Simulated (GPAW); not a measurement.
## free-standing triangular Fe monolayer, spacing 2.52 A: a ladder in the smearing

Aim: see how far moments and order energies of free-standing triangular Fe monolayer, spacing 2.52 A move with the smearing, and what each rung costs.

Program: GPAW 26.7.0. Level of theory: PBE; plane waves with GPAW's PAW setups, scalar-relativistic. Results are calculated unless marked as measured.

### 1. The structure

The cell holds 1 atom: 1 Fe. Cell: a = 2.520 Å, b = 2.520 Å, c = 14.000 Å, α = 90.0°, β = 90.0°, γ = 120.0°. model lattice. Vacuum lies along c.

### 2. Rung 1 (width 0.4 eV), start ferro +

A wide smearing converges easily but acts like a high temperature on the moments; each rung narrows it.

order1.py

```python
import json
import numpy as np
from ase import Atoms
from ase.parallel import paropen, parprint
from gpaw import GPAW

atoms = Atoms(['Fe'],
    cell=[[2.52, 0.0, 0.0],
         [-1.26, 2.182384, 0.0],
         [0.0, 0.0, 14.0]],
    scaled_positions=[[0.0, 0.0, 0.5]],
    pbc=True,
    magmoms=[2.8])
atoms.calc = GPAW(mode={'name': 'pw', 'ecut': 550},
    xc='PBE',
    kpts={'size': (12, 12, 1), 'gamma': True},
    occupations={'name': 'fermi-dirac', 'width': 0.4},
    convergence={'density': 1e-05, 'energy': 1e-05},
    maxiter=200,
    symmetry={'tolerance': 1e-4},
    txt='order1.txt')
e = atoms.get_potential_energy(force_consistent=True)
res = {'free_energy': e, 'energy_sigma0': atoms.get_potential_energy(), 'fermi_energy': atoms.calc.get_fermi_level()}
res['moments'] = atoms.get_magnetic_moments().tolist()
res['total'] = atoms.get_magnetic_moment()
parprint('site moments (muB):', np.round(res['moments'], 3))
parprint(f"total moment: {res['total']:.3f} muB")
parprint(f'free energy: {e:.6f} eV')
atoms.calc.write('order1.gpw')
with paropen('results.json', 'w') as f:
    json.dump(res, f)
```

On the command line:

```sh
$ OMP_NUM_THREADS=1 python3 order1.py > order1.log
```

Numbers of over 12 decimals in the logs are rounded to 6 here.

Output:

```text
site moments (muB): [2.569]
total moment: 2.709 muB
free energy: -7.873479 eV

--- order1.txt ---
Input parameters:
  mode=PW(ecut=550),
  convergence={'density': 1e-05, 'energy': 1e-05},
  kpts=MonkhorstPack(size=(12, 12, 1), gamma=True),
  maxiter=200,
  occupations=Occupations(name='fermi-dirac', width=0.4),
  symmetry=Symmetry(tolerance=0.0001),
  xc=XC(name='PBE')

Diagonalizing LCAO Hamiltonian
Converting LCAO to pw mode

       Fe

Atoms  # Å, Bohr magnetons
|   | symbol |        x |        y |        z |    initial magnetic moments |
|---|--------|----------|----------|----------|-----------------------------|
| 0 |     Fe | 0.000000 | 0.000000 | 7.000000 | ( 0.0000,  0.0000,  2.8000) |

Unit cell  # Å
| periodic |         x |        y |         z |   lengths |     angles |
|----------|-----------|----------|-----------|-----------|------------|
|      yes |  2.520000 | 0.000000 |  0.000000 |  2.520000 |  90.000000 |
|      yes | -1.260000 | 2.182384 |  0.000000 |  2.520000 |  90.000000 |
|      yes |  0.000000 | 0.000000 | 14.000000 | 14.000000 | 120.000000 |

Number of symmetries: 24

BZ-sampling:
  Number of BZ points: 144
  Number of IBZ points: 19

  Monkhorst-Pack size: [12, 12, 1]
  Monkhorst-Pack shift: [0.041667, 0.041667, 0.0]

Plane wave coefficients: 2277
Cutoff: 550.0 eV

Spin-components: 2 (collinear spins)
Bands:           9
Projectors:      6
Spin-degeneracy: 1
Datatype:        complex128

Parallelization:
  kpt:    1
  domain: 1
  band:   1

Density:
  Valence electrons: 8.0
  Components: 2
  Grid points: [14 14 80]
  Charge: 0.0  # |e|

Potential:
  Grid points: [14 14 80]

[... setups left out ...]
Reference energy: -34619.454600  # eV

eigensolver:
  PPCG
  Converge bands: occupied
  niter=2

density mixing:
  MSR1-Mixer
  Pratt-step length: 0.05
  Maximum mixing coefficient: 0.75
  Old densities: 10
  SVD Regularization: 0.005
  Good broyden scale: 1.0
  Trust region scale: 1.0
  Backstep threshold: 4.0
  History deletion threshold: 6.0
  Fourier metric: weight=20.0, sigma=0.015

occupation numbers:
  Fermi-Dirac:
    width: 0.4000  # eV

poisson solver:
  ecut: 4400.0  # eV

xc functional:
  name: PBE with 2 nearest neighbor stencil

convergence criteria:
- Maximum integral of absolute [dens]ity change: 1e-05 electrons / valence electron
- Maximum [total energy] change in last 3 cyles: 1e-05 eV / valence electron
- Maximum integral of absolute [eigenst]ate change: 4e-08 eV^2 / valence electron
maximum number of iterations: 200

SCF iterations
|iter     |      energy | eigst |  dens |  magmom |
|---------|-------------|-------|-------|---------|
|iter:   1|       0s |   -7.659184 | +0.31 |       |  +2.8049|
|iter:   2|       1s |   -7.571431 | -1.51 | -0.80 |  +2.8021|
|iter:   3|       2s |   -7.378650 | -1.37 | -0.85 |  +2.7808|
|iter:   4|       2s |   -7.384453 | -2.11 | -1.25 |  +2.7521|
|iter:   5|       3s |   -7.394775 | -2.80 | -1.54 |  +2.7331|
|iter:   6|       4s |   -7.406990 | -2.87 | -1.81 |  +2.7075|
|iter:   7|       5s |   -7.407731 | -3.81 | -2.46 |  +2.7068|
|iter:   8|       6s |   -7.408872 | -4.36 | -2.73 |  +2.7059|
|iter:   9|       6s |   -7.408867 | -5.48 | -3.22 |  +2.7069|
|iter:  10|       7s |   -7.409094 | -5.96 | -3.71 |  +2.7079|
|iter:  11|       8s |   -7.409063 | -6.65 | -3.82 |  +2.7085|
|iter:  12|       9s |   -7.409058c| -7.43c| -4.49 |  +2.7086|
|iter:  13|       9s |   -7.409057c| -7.80c| -5.07c|  +2.7086|

Converged in 13 steps
Energy contributions relative to reference atoms: (reference = -34619.454600)

Energy contributions:
  Kinetic:           9.644661
  Coulomb:          -8.035591
  Zero:              0.010136
  External:          0.000000
  Xc:               -8.563840
  Entropy:          -0.928845
  Spinorbit:         0.000000
  ----------------------------
  Free energy:      -7.873479
  Extrapolated:     -7.409057

dipole moment: (-3.066117, -5.310670, -0.000069)  # |e|*Ang

Total magnetic moment: (0.000000, 0.000000, 2.708622)

Local magnetic moments
|        x |        y |        z |
|----------|----------|----------|
| 0.000000 | 0.000000 | 2.569150 |  # Fe   0

Fermi level: -2.362
Eigenvalues  # (at kpt = [-0.000, -0.000, 0.000])
| band index |      eig [eV] | occ [0-1] |      eig [eV] | occ [0-1] |
|------------|---------------|-----------|---------------|-----------|
|          0 |        -8.304 |     1.000 |        -7.693 |     1.000 |
|          1 |        -5.147 |     0.999 |        -2.754 |     0.727 |
|          2 |        -4.497 |     0.995 |        -2.214 |     0.409 |
|          3 |        -4.497 |     0.995 |        -2.214 |     0.408 |
|          4 |        -3.465 |     0.940 |        -1.953 |     0.264 |
|          5 |        -3.465 |     0.940 |        -0.692 |     0.015 |
|          6 |        -2.310 |     0.468 |        -0.692 |     0.015 |
|          7 |         1.812 |     0.000 |         1.889 |     0.000 |
|          8 |         2.824 |     0.000 |         2.802 |     0.000 |

No gap
No difference between direct/indirect transitions
```

It took 13 s on 1 MPI rank of Intel Xeon Platinum 8488C (Sapphire Rapids), shared host; peak memory 0.17 GiB.

Read from the output:

| Item | Value |
| --- | --- |
| magnetization | 2.709 μB |
| final state | ferromagnetic |
| largest moment | 2.569 μB |

After 13 cycles the largest moment stands at 2.57 μB.

### 3. Rung 1 (width 0.4 eV), start antiferro q=(0,1/2,0) +-

The second start gives the energy difference between the two end states, the quantity that is followed up the ladder. Its q is in fractions of the reciprocal vectors of the first run's cell.

order2.py is the script of step 2 with these lines changed:

```diff
@@ -6,12 +6,13 @@
 
-atoms = Atoms(['Fe'],
+atoms = Atoms(['Fe', 'Fe'],
     cell=[[2.52, 0.0, 0.0],
-         [-1.26, 2.182384, 0.0],
+         [-2.52, 4.364768, 0.0],
          [0.0, 0.0, 14.0]],
-    scaled_positions=[[0.0, 0.0, 0.5]],
+    scaled_positions=[[0.0, 0.0, 0.5],
+         [0.0, 0.5, 0.5]],
     pbc=True,
-    magmoms=[2.8])
+    magmoms=[2.8, -2.8])
 atoms.calc = GPAW(mode={'name': 'pw', 'ecut': 550},
     xc='PBE',
-    kpts={'size': (12, 12, 1), 'gamma': True},
+    kpts={'size': (12, 6, 1), 'gamma': True},
     occupations={'name': 'fermi-dirac', 'width': 0.4},
@@ -20,3 +21,3 @@
     symmetry={'tolerance': 1e-4},
-    txt='order1.txt')
+    txt='order2.txt')
 e = atoms.get_potential_energy(force_consistent=True)
@@ -28,3 +29,3 @@
 parprint(f'free energy: {e:.6f} eV')
-atoms.calc.write('order1.gpw')
+atoms.calc.write('order2.gpw')
 with paropen('results.json', 'w') as f:
```

On the command line:

```sh
$ OMP_NUM_THREADS=1 python3 order2.py > order2.log
```

Output:

```text
site moments (muB): [ 2.433 -2.433]
total moment: -0.000 muB
free energy: -15.687262 eV

--- order2.txt ---
Input parameters:
  mode=PW(ecut=550),
  convergence={'density': 1e-05, 'energy': 1e-05},
  kpts=MonkhorstPack(size=(12, 6, 1), gamma=True),
  maxiter=200,
  occupations=Occupations(name='fermi-dirac', width=0.4),
  symmetry=Symmetry(tolerance=0.0001),
  xc=XC(name='PBE')

Diagonalizing LCAO Hamiltonian
Converting LCAO to pw mode

         Fe
          Fe

Atoms  # Å, Bohr magnetons
|   | symbol |         x |        y |        z |    initial magnetic moments |
|---|--------|-----------|----------|----------|-----------------------------|
| 0 |     Fe |  0.000000 | 0.000000 | 7.000000 | ( 0.0000,  0.0000,  2.8000) |
| 1 |     Fe | -1.260000 | 2.182384 | 7.000000 | ( 0.0000,  0.0000, -2.8000) |

Number of symmetries: 4

BZ-sampling:
  Number of BZ points: 72
  Number of IBZ points: 38

  Monkhorst-Pack size: [12, 6, 1]
  Monkhorst-Pack shift: [0.041667, 0.083333, 0.0]

Plane wave coefficients: 4536
Cutoff: 550.0 eV

Spin-components: 2 (collinear spins)
Bands:           14
Projectors:      12
Spin-degeneracy: 1
Datatype:        complex128

Parallelization:
  kpt:    1
  domain: 1
  band:   1

Density:
  Valence electrons: 16.0
  Components: 2
  Grid points: [14 28 80]
  Charge: 0.0  # |e|

Potential:
  Grid points: [14 28 80]

[... setups left out ...]
Reference energy: -69238.909200  # eV

convergence criteria:
- Maximum integral of absolute [dens]ity change: 1e-05 electrons / valence electron
- Maximum [total energy] change in last 3 cyles: 1e-05 eV / valence electron
[...]
|iter:  11|      46s |  -14.618096c| -6.25 | -3.42 |  -0.0000|
|iter:  12|      51s |  -14.618037c| -6.57 | -3.79 |  -0.0000|
|iter:  13|      54s |  -14.618025c| -7.41c| -4.61 |  -0.0000|
|iter:  14|      57s |  -14.618020c| -7.70c| -4.95 |  -0.0000|
|iter:  15|      60s |  -14.618018c| -7.98c| -5.23c|  -0.0000|

Converged in 15 steps
Energy contributions relative to reference atoms: (reference = -69238.909200)

Energy contributions:
  Kinetic:          16.463458
  Coulomb:         -13.780381
  Zero:              0.025545
  External:          0.000000
  Xc:              -16.257396
  Entropy:          -2.138487
  Spinorbit:         0.000000
  ----------------------------
  Free energy:     -15.687262
  Extrapolated:    -14.618018

dipole moment: (-6.144650, -10.642887, -0.000138)  # |e|*Ang

Total magnetic moment: (0.000000, 0.000000, -0.000002)

Local magnetic moments
|        x |        y |         z |
|----------|----------|-----------|
| 0.000000 | 0.000000 |  2.432539 |  # Fe   0
| 0.000000 | 0.000000 | -2.432541 |  # Fe   1

Fermi level: -2.336
Eigenvalues  # (at kpt = [-0.000, 0.000, 0.000])
| band index |      eig [eV] | occ [0-1] |      eig [eV] | occ [0-1] |
|------------|---------------|-----------|---------------|-----------|
|          0 |        -8.061 |     1.000 |        -8.061 |     1.000 |
|          1 |        -5.964 |     1.000 |        -5.964 |     1.000 |
|          2 |        -5.088 |     0.999 |        -5.088 |     0.999 |
|          3 |        -4.824 |     0.998 |        -4.824 |     0.998 |
|          4 |        -4.013 |     0.985 |        -4.013 |     0.985 |
[...]
|         10 |        -1.102 |     0.044 |        -1.102 |     0.044 |
|         11 |        -0.845 |     0.024 |        -0.845 |     0.024 |
|         12 |        -0.363 |     0.007 |        -0.363 |     0.007 |
|         13 |         1.862 |     0.000 |         1.862 |     0.000 |

No gap
No difference between direct/indirect transitions
```

Elapsed: 68 s, on 1 MPI rank; peak memory 0.32 GiB.

Numbers from this step:

```
magnetization  : 0 μB
final state    : antiferromagnetic
largest moment : 2.433 μB
```

This start lies +29.8 meV a seeded atom from the first; its largest moment is 2.43 μB.

### 4. Rung 2 (width 0.2 eV), start ferro +

order1.py is the script of step 2 with these lines changed:

```diff
@@ -16,3 +16,3 @@
     kpts={'size': (12, 12, 1), 'gamma': True},
-    occupations={'name': 'fermi-dirac', 'width': 0.4},
+    occupations={'name': 'fermi-dirac', 'width': 0.2},
     convergence={'density': 1e-05, 'energy': 1e-05},
```

On the command line:

```sh
$ OMP_NUM_THREADS=1 python3 order1.py > order1.log
```

Output:

```text
site moments (muB): [2.729]
total moment: 2.835 muB
free energy: -7.543774 eV

--- order1.txt ---
Input parameters:
  mode=PW(ecut=550),
  convergence={'density': 1e-05, 'energy': 1e-05},
  kpts=MonkhorstPack(size=(12, 12, 1), gamma=True),
  maxiter=200,
  occupations=Occupations(name='fermi-dirac', width=0.2),
  symmetry=Symmetry(tolerance=0.0001),
  xc=XC(name='PBE')

Diagonalizing LCAO Hamiltonian
[...]
|          3 |        -4.460 |     1.000 |        -2.012 |     0.203 |
|          4 |        -3.462 |     0.997 |        -1.946 |     0.155 |
|          5 |        -3.462 |     0.997 |        -0.580 |     0.000 |
|          6 |        -2.252 |     0.458 |        -0.580 |     0.000 |
|          7 |         1.832 |     0.000 |         1.881 |     0.000 |
|          8 |         2.861 |     0.000 |         2.784 |     0.000 |

No gap
No difference between direct/indirect transitions


[key lines of the parts left out:]
Free energy:      -7.543774
Converged in 13 steps
dipole moment: (-3.065841, -5.310192, -0.000069)  # |e|*Ang
Fermi level: -2.286
```

Elapsed: 13 s, on 1 MPI rank; peak memory 0.18 GiB.

Read from the output:

| Item | Value |
| --- | --- |
| magnetization | 2.835 μB |
| final state | ferromagnetic |
| largest moment | 2.729 μB |

The largest moment moves by +0.16 μB from rung 1, at 0.99 times its CPU time.

### 5. Rung 2 (width 0.2 eV), start antiferro q=(0,1/2,0) +-

order2.py is the script of step 3 with these lines changed:

```diff
@@ -17,3 +17,3 @@
     kpts={'size': (12, 6, 1), 'gamma': True},
-    occupations={'name': 'fermi-dirac', 'width': 0.4},
+    occupations={'name': 'fermi-dirac', 'width': 0.2},
     convergence={'density': 1e-05, 'energy': 1e-05},
```

On the command line:

```sh
$ OMP_NUM_THREADS=1 python3 order2.py > order2.log
```

Output:

```text
site moments (muB): [ 2.574 -2.574]
total moment: -0.000 muB
free energy: -14.851311 eV

--- order2.txt ---
Input parameters:
  mode=PW(ecut=550),
  convergence={'density': 1e-05, 'energy': 1e-05},
  kpts=MonkhorstPack(size=(12, 6, 1), gamma=True),
  maxiter=200,
  occupations=Occupations(name='fermi-dirac', width=0.2),
  symmetry=Symmetry(tolerance=0.0001),
  xc=XC(name='PBE')

Diagonalizing LCAO Hamiltonian
[...]
|          3 |        -5.016 |     1.000 |        -5.016 |     1.000 |
|          4 |        -4.000 |     1.000 |        -4.000 |     1.000 |
[...]
|         10 |        -1.137 |     0.004 |        -1.137 |     0.004 |
|         11 |        -0.757 |     0.001 |        -0.757 |     0.001 |
|         12 |        -0.297 |     0.000 |        -0.297 |     0.000 |
|         13 |         1.858 |     0.000 |         1.858 |     0.000 |

No gap
No difference between direct/indirect transitions


[key lines of the parts left out:]
Free energy:     -14.851311
Converged in 15 steps
dipole moment: (-6.154306, -10.659612, -0.000138)  # |e|*Ang
Fermi level: -2.232
```

Wall time 69 s (1 MPI rank); peak memory 0.31 GiB.

Numbers from this step:

```
magnetization  : 0 μB
final state    : antiferromagnetic
largest moment : 2.574 μB
```

This start lies +118.1 meV a seeded atom from the first, a change of +88.3 meV since rung 1; its largest moment is 2.57 μB.

### 6. Rung 3 (width 0.1 eV), start ferro +

order1.py is the script of step 4 with these lines changed:

```diff
@@ -16,3 +16,3 @@
     kpts={'size': (12, 12, 1), 'gamma': True},
-    occupations={'name': 'fermi-dirac', 'width': 0.2},
+    occupations={'name': 'fermi-dirac', 'width': 0.1},
     convergence={'density': 1e-05, 'energy': 1e-05},
```

On the command line:

```sh
$ OMP_NUM_THREADS=1 python3 order1.py > order1.log
```

Output:

```text
site moments (muB): [2.747]
total moment: 2.845 muB
free energy: -7.471820 eV

--- order1.txt ---
Input parameters:
  mode=PW(ecut=550),
  convergence={'density': 1e-05, 'energy': 1e-05},
  kpts=MonkhorstPack(size=(12, 12, 1), gamma=True),
  maxiter=200,
  occupations=Occupations(name='fermi-dirac', width=0.1),
  symmetry=Symmetry(tolerance=0.0001),
  xc=XC(name='PBE')

Diagonalizing LCAO Hamiltonian
[...]
|          3 |        -4.428 |     1.000 |        -1.953 |     0.042 |
|          4 |        -3.425 |     1.000 |        -1.940 |     0.037 |
|          5 |        -3.425 |     1.000 |        -0.553 |     0.000 |
|          6 |        -2.230 |     0.413 |        -0.553 |     0.000 |
|          7 |         1.840 |     0.000 |         1.882 |     0.000 |
|          8 |         2.874 |     0.000 |         2.783 |     0.000 |

No gap
No difference between direct/indirect transitions


[key lines of the parts left out:]
Free energy:      -7.471820
Converged in 13 steps
dipole moment: (-3.065063, -5.308844, -0.000069)  # |e|*Ang
Fermi level: -2.265
```

Run time: 14 s. Hardware: 1 MPI rank; peak memory 0.18 GiB.

Numbers from this step:

| Quantity | Value |
| --- | --- |
| magnetization | 2.845 μB |
| final state | ferromagnetic |
| largest moment | 2.747 μB |

The largest moment moves by +0.02 μB from rung 2, at 1.1 times its CPU time.

### 7. Rung 3 (width 0.1 eV), start antiferro q=(0,1/2,0) +-

order2.py is the script of step 5 with these lines changed:

```diff
@@ -17,3 +17,3 @@
     kpts={'size': (12, 6, 1), 'gamma': True},
-    occupations={'name': 'fermi-dirac', 'width': 0.2},
+    occupations={'name': 'fermi-dirac', 'width': 0.1},
     convergence={'density': 1e-05, 'energy': 1e-05},
```

On the command line:

```sh
$ OMP_NUM_THREADS=1 python3 order2.py > order2.log
```

Output:

```text
site moments (muB): [ 2.625 -2.625]
total moment: -0.000 muB
free energy: -14.640451 eV

--- order2.txt ---
Input parameters:
  mode=PW(ecut=550),
  convergence={'density': 1e-05, 'energy': 1e-05},
  kpts=MonkhorstPack(size=(12, 6, 1), gamma=True),
  maxiter=200,
  occupations=Occupations(name='fermi-dirac', width=0.1),
  symmetry=Symmetry(tolerance=0.0001),
  xc=XC(name='PBE')

Diagonalizing LCAO Hamiltonian
[...]
|          3 |        -5.119 |     1.000 |        -5.119 |     1.000 |
|          4 |        -4.015 |     1.000 |        -4.015 |     1.000 |
[...]
|         10 |        -1.203 |     0.000 |        -1.203 |     0.000 |
|         11 |        -0.760 |     0.000 |        -0.760 |     0.000 |
|         12 |        -0.291 |     0.000 |        -0.291 |     0.000 |
|         13 |         1.857 |     0.000 |         1.858 |     0.000 |

No gap
No difference between direct/indirect transitions


[key lines of the parts left out:]
Free energy:     -14.640451
Converged in 16 steps
dipole moment: (-6.159075, -10.667871, -0.000138)  # |e|*Ang
Fermi level: -2.215
```

Elapsed: 74 s, on 1 MPI rank; peak memory 0.31 GiB.

This step gave:

* magnetization: 0 μB
* final state: antiferromagnetic
* largest moment: 2.625 μB

This start lies +151.6 meV a seeded atom from the first, a change of +33.5 meV since rung 2; its largest moment is 2.62 μB.

### 8. Rung 4 (width 0.05 eV), start ferro +

order1.py is the script of step 6 with these lines changed:

```diff
@@ -16,3 +16,3 @@
     kpts={'size': (12, 12, 1), 'gamma': True},
-    occupations={'name': 'fermi-dirac', 'width': 0.1},
+    occupations={'name': 'fermi-dirac', 'width': 0.05},
     convergence={'density': 1e-05, 'energy': 1e-05},
```

On the command line:

```sh
$ OMP_NUM_THREADS=1 python3 order1.py > order1.log
```

Output:

```text
site moments (muB): [2.751]
total moment: 2.851 muB
free energy: -7.455435 eV

--- order1.txt ---
Input parameters:
  mode=PW(ecut=550),
  convergence={'density': 1e-05, 'energy': 1e-05},
  kpts=MonkhorstPack(size=(12, 12, 1), gamma=True),
  maxiter=200,
  occupations=Occupations(name='fermi-dirac', width=0.05),
  symmetry=Symmetry(tolerance=0.0001),
  xc=XC(name='PBE')

Diagonalizing LCAO Hamiltonian
[...]
|          3 |        -4.421 |     1.000 |        -1.938 |     0.002 |
|          4 |        -3.411 |     1.000 |        -1.937 |     0.002 |
|          5 |        -3.411 |     1.000 |        -0.547 |     0.000 |
|          6 |        -2.226 |     0.334 |        -0.547 |     0.000 |
|          7 |         1.843 |     0.000 |         1.884 |     0.000 |
|          8 |         2.877 |     0.000 |         2.785 |     0.000 |

No gap
No difference between direct/indirect transitions


[key lines of the parts left out:]
Free energy:      -7.455435
Converged in 13 steps
dipole moment: (-3.064524, -5.307911, -0.000069)  # |e|*Ang
Fermi level: -2.261
```

Run time: 13 s. Hardware: 1 MPI rank; peak memory 0.18 GiB.

This step gave:

```yaml
magnetization: 2.851 μB
final_state: ferromagnetic
largest_moment: 2.751 μB
```

The largest moment is that of rung 3, at 0.95 times its CPU time.

(Part 1 of 2 ends here.)

[Logs and program files are shortened in this print: banners, set-up blocks, solver, clock and traceback lines can be left out without a mark of their own.]

[Logs are printed without paths, hosts, clocks, repeated set-up lines and the standing remarks that a program may print on its own settings, such as how far it seeks lower states.]

[Hosts, paths, dates, database ids (printed as entryN), source tags and the programs' standing remarks are cut or masked in the printed files.]

[Where a cell is said to come from a database of computed structures, the database is the Materials Project.]
